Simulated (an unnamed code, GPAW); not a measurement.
# A 2-layer slab of W(100): work function by functional and basis

Aim: the work function of both faces of a 2-layer slab of W(100), and its spread over functionals and bases.

Method: GPAW, PAW setups; slab in vacuum, in the first sound run; inputs show where later runs differ, in GPAW 26.7.0 and the unnamed code.

### 1. Starting point

The cell holds 2 atoms: 2 W. Its edges and angles: a = 3.160 Å, b = 3.160 Å, c = 15.580 Å, α = 90.0°, β = 90.0°, γ = 90.0°. Vacuum lies along c.

### 2. Relaxation

Forces are removed first; all later runs use this geometry. The lowest 1 atoms are held at bulk positions and keep their forces.

run.py reads:

```python
import json
import numpy as np
from ase import Atoms
from ase.constraints import FixAtoms
from ase.optimize import BFGS
from gpaw import GPAW, PW

slab = Atoms(
    ['W', 'W'],
    positions=[
        [1.58000, 1.58000, 7.00000],
        [0.00000, 0.00000, 8.58000]],
    cell=[[3.16, 0.0, 0.0], [0.0, 3.16, 0.0], [0.0, 0.0, 15.58]],
    pbc=[True, True, False])

slab.calc = GPAW(mode=PW(400), xc='PBE', kpts={'size': (10, 10, 1), 'gamma': True},
                 occupations={'name': 'fermi-dirac', 'width': 0.1}, nbands='140%',
                 convergence={'density': 0.0001}, maxiter=200,
                 poissonsolver={'dipolelayer': 'xy'},
                 symmetry={'tolerance': 1e-3, 'extra_ids': [1, 0]}, txt='slab.txt')
result = {}
slab.set_constraint(FixAtoms([0]))
path = []
opt = BFGS(slab, maxstep=0.2)
opt.attach(lambda: path.append((slab.get_potential_energy(), slab.positions.tolist(), slab.get_forces().tolist())))
result['relaxed'] = bool(opt.run(fmax=0.05, steps=30))
result['path'] = path
energy = slab.get_potential_energy()
fermi = slab.calc.get_fermi_level()
v = slab.calc.get_electrostatic_potential().mean((0, 1)) - fermi
n = slab.calc.get_pseudo_density().mean((0, 1))
L = slab.cell[2, 2]
z = np.arange(len(v)) * L / len(v)
low, high = slab.positions[:, 2].min(), slab.positions[:, 2].max()
below, above = np.interp([low - 4.8, high + 4.8], z, v)
slopes = [np.interp(x, z, np.gradient(v, z)) for x in (low - 4.8, high + 4.8)]
eps = np.array([[slab.calc.get_eigenvalues(k, s) for k in range(len(slab.calc.get_ibz_k_points()))]
                for s in range(slab.calc.get_number_of_spins())]) - fermi
top, bottom = eps[eps < 0].max(), eps[eps > 0].min()
dipole = slab.get_dipole_moment()[2]
print(f'energy {energy:.4f} eV, Fermi level {fermi:.4f} eV, dipole {dipole:.5f} e A')
print(f'potential 4.8 A off the faces, from the Fermi level: lower {below:.4f} eV, upper {above:.4f} eV')
print(f'slope of the potential there: lower {slopes[0]:.5f}, upper {slopes[1]:.5f} eV/A')
print(f'nearest levels on the mesh: {top:.4f} and {bottom:.4f} eV')
print('magnetic moment', round(slab.get_magnetic_moment(), 3))
result.update(energy=energy, fermi=fermi, dipole=dipole, below=below, above=above, slopes=slopes, edges=[top, bottom],
              z=z.tolist(), v=v.tolist(), n=n.tolist(), positions=slab.positions.tolist(),
              forces=slab.get_forces(apply_constraint=False).tolist(), moments=slab.get_magnetic_moments().tolist())
json.dump(result, open('result.json', 'w'))
```

The run is started by

```sh
OMP_NUM_THREADS=1 OPENBLAS_NUM_THREADS=2 python run.py
```

What it wrote:

```text
Step          Energy          fmax
BFGS:    0      -18.221982        3.299235
BFGS:    1      -18.370827        3.006254
BFGS:    2      -18.803788        1.208295
BFGS:    3      -18.894525        0.111817
BFGS:    4      -18.895040        0.039875
energy -18.8589 eV, Fermi level -0.3942 eV, dipole 0.00000 e A
potential 4.8 A off the faces, from the Fermi level: lower 4.2756 eV, upper 4.2759 eV
slope of the potential there: lower -0.00209, upper 0.00207 eV/A
nearest levels on the mesh: -0.1192 and 0.0430 eV
magnetic moment 0.0
```

It took 50 s on 2 threads of Intel Xeon 6975P-C (Granite Rapids), shared host; peak memory 0.18 GiB.

Relaxation path:

```
step  energy less that of the first step (eV)  largest force (eV/Å)
   1                                   0.0000                3.2992
   2                                  -0.1512                3.0063
   3                                  -0.5899                1.2083
   4                                  -0.7045                0.1118
   5                                  -0.7087                0.0399
```

The atoms that moved most (Å):

```
atom     dx     dy      dz  length
  W2  0.000  0.000  -0.395   0.395
```

Final coordinates:

```cif
data_structure
_symmetry_space_group_name_H-M 'P 1'
_symmetry_Int_Tables_number 1
_cell_length_a 3.1600
_cell_length_b 3.1600
_cell_length_c 15.5800
_cell_angle_alpha 90.000
_cell_angle_beta 90.000
_cell_angle_gamma 90.000
_cell_volume 155.58
loop_
_atom_site_label
_atom_site_type_symbol
_atom_site_fract_x
_atom_site_fract_y
_atom_site_fract_z
_atom_site_occupancy
W1 W 0.50000 0.50000 0.44929 1
W2 W 0.00000 0.00000 0.52534 1
```

Numbers from this step:

- dipole along the normal: 2.48e-6 e·Å
- levels nearest the Fermi level on the mesh: -0.1192, 0.04296 eV from the Fermi level
- upper work function: 4.276 eV
- lower work function: 4.276 eV

Table of electrostatic potential energy of an electron (without an applied field's), less the Fermi level, planar mean by z:

z (Å), electrostatic potential energy of an electron (without an applied field's), less the Fermi level, planar mean (eV) and a bar from the least value:
```
      0.0        4.3 ##############################
      0.5        4.3 ##############################
      1.0        4.3 ##############################
      1.5        4.3 ##############################
      2.0        4.3 ##############################
      2.5        4.3 ##############################
      3.0        4.3 ##############################
      3.5        4.3 ##############################
      4.0        4.2 ##############################
      4.5        4.1 ##############################
      5.0        3.8 #############################
      5.5        2.8 ############################
      6.0       -0.2 #########################
      6.5       -9.6 #############
      7.0      -20.9 
      7.5      -17.0 #####
      8.0      -20.5 
      8.5      -14.9 #######
      9.0       -2.6 ######################
      9.5        2.1 ###########################
     10.0        3.6 #############################
     10.5        4.0 ##############################
     11.0        4.2 ##############################
     11.5        4.3 ##############################
     12.0        4.3 ##############################
     12.5        4.3 ##############################
     13.0        4.3 ##############################
     13.5        4.3 ##############################
     14.0        4.3 ##############################
     14.5        4.3 ##############################
     15.0        4.3 ##############################
```

The pseudo valence density, planar mean by z:

```
z (Å)  pseudo valence density, planar mean (e/Å³)
 0.00                                           0
 0.43                                           0
 0.87                                           0
 1.30                                      3.3e-6
 1.73                                      8.8e-6
 2.16                                      2.3e-5
 2.60                                      6.2e-5
 2.81                                      1.0e-4
 3.25                                      2.6e-4
 3.68                                      6.8e-4
 4.11                                     0.00177
 4.54                                     0.00466
 4.98                                      0.0124
 5.41                                      0.0330
 5.84                                      0.0927
 6.28                                       0.300
 6.71                                       0.982
 7.14                                        1.34
 7.57                                       0.859
 7.79                                       0.983
 8.22                                        1.40
 8.66                                       0.616
 9.09                                       0.184
 9.52                                      0.0594
 9.95                                      0.0220
10.39                                     0.00827
10.82                                     0.00312
11.25                                     0.00119
11.69                                      4.6e-4
12.12                                      1.8e-4
12.55                                      6.7e-5
12.77                                      4.2e-5
13.20                                      1.6e-5
13.63                                      6.1e-6
14.07                                      2.4e-6
14.50                                           0
14.93                                           0
15.36                                           0
```

The relaxation lowered the energy of the cell by 0.709 eV (energies extrapolated to zero smearing; the optimiser's log prints free energies). The largest force left on a free atom is 0.040 eV/Å.

### 3. Plane waves, PBE

The work function is the vacuum plateau of the electrostatic potential less the Fermi level; a dipole layer lets the two faces have plateaus of their own.

Changes to run.py since step 2:

```diff
@@ -3,4 +3,2 @@
 from ase import Atoms
-from ase.constraints import FixAtoms
-from ase.optimize import BFGS
 from gpaw import GPAW, PW
@@ -11,3 +9,3 @@
         [1.58000, 1.58000, 7.00000],
-        [0.00000, 0.00000, 8.58000]],
+        [-0.00000, 0.00000, 8.18475]],
     cell=[[3.16, 0.0, 0.0], [0.0, 3.16, 0.0], [0.0, 0.0, 15.58]],
@@ -17,12 +15,6 @@
                  occupations={'name': 'fermi-dirac', 'width': 0.1}, nbands='140%',
-                 convergence={'density': 0.0001}, maxiter=200,
+                 convergence={'density': 1e-05}, maxiter=200,
                  poissonsolver={'dipolelayer': 'xy'},
-                 symmetry={'tolerance': 1e-3, 'extra_ids': [1, 0]}, txt='slab.txt')
+                 symmetry={'tolerance': 1e-3}, txt='slab.txt')
 result = {}
-slab.set_constraint(FixAtoms([0]))
-path = []
-opt = BFGS(slab, maxstep=0.2)
-opt.attach(lambda: path.append((slab.get_potential_energy(), slab.positions.tolist(), slab.get_forces().tolist())))
-result['relaxed'] = bool(opt.run(fmax=0.05, steps=30))
-result['path'] = path
 energy = slab.get_potential_energy()
```

What it wrote:

```text
energy -18.8589 eV, Fermi level -0.3941 eV, dipole 0.00003 e A
potential 4.8 A off the faces, from the Fermi level: lower 4.2757 eV, upper 4.2757 eV
slope of the potential there: lower -0.00209, upper 0.00207 eV/A
nearest levels on the mesh: -0.1192 and 0.0429 eV
magnetic moment 0.0
```

It took 12 s on 2 threads; peak memory 0.18 GiB.

Numbers from this step:

| Property | Result |
| --- | --- |
| dipole along the normal | 2.53e-5 e·Å |
| levels nearest the Fermi level on the mesh | -0.1192, 0.04295 eV from the Fermi level |

Electrostatic potential energy of an electron (without an applied field's), less the Fermi level, planar mean against z:

```
z (Å)  electrostatic potential energy of an electron (without an applied field's), less the Fermi level, planar mean (eV)
  0.0                                                                                                                4.28
  0.5                                                                                                                4.28
  1.0                                                                                                                4.28
  1.5                                                                                                                4.28
  2.0                                                                                                                4.28
  2.5                                                                                                                4.27
  3.0                                                                                                                4.27
  3.5                                                                                                                4.26
  4.0                                                                                                                4.23
  4.5                                                                                                                4.12
  5.0                                                                                                                3.80
  5.5                                                                                                                2.83
  6.0                                                                                                              -0.241
  6.5                                                                                                               -9.58
  7.0                                                                                                               -20.9
  7.5                                                                                                               -17.0
  8.0                                                                                                               -20.5
  8.5                                                                                                               -14.9
  9.0                                                                                                               -2.63
  9.5                                                                                                                2.08
 10.0                                                                                                                3.56
 10.5                                                                                                                4.04
 11.0                                                                                                                4.20
 11.5                                                                                                                4.25
 12.0                                                                                                                4.27
 12.5                                                                                                                4.27
 13.0                                                                                                                4.28
 13.5                                                                                                                4.28
 14.0                                                                                                                4.28
 14.5                                                                                                                4.28
 15.0                                                                                                                4.28
```

Table of pseudo valence density, planar mean by z:

```
z (Å)  pseudo valence density, planar mean (e/Å³)
  2.5                                      5.1e-5
  3.0                                      1.5e-4
  3.5                                      4.6e-4
  4.0                                     0.00142
  4.5                                     0.00430
  5.0                                      0.0132
  5.5                                      0.0419
  6.0                                       0.146
  6.5                                       0.570
  7.0                                        1.36
  7.5                                       0.918
  8.0                                        1.29
  8.5                                       0.938
  9.0                                       0.244
  9.5                                      0.0636
 10.0                                      0.0202
 10.5                                     0.00660
 11.0                                     0.00212
 11.5                                      7.0e-4
 12.0                                      2.3e-4
 12.5                                      7.7e-5
```

The potential is flat to 0.002 eV/Å where it is read, so the vacuum is wide enough.

(Part 1 of 3 ends here.)

[Logs are printed without paths, hosts, clocks, repeated set-up lines and the standing remarks that a program may print on its own settings, such as how far it seeks lower states.]

[Hosts, paths, dates, database ids (printed as entryN), source tags and the programs' standing remarks are cut or masked in the printed files.]
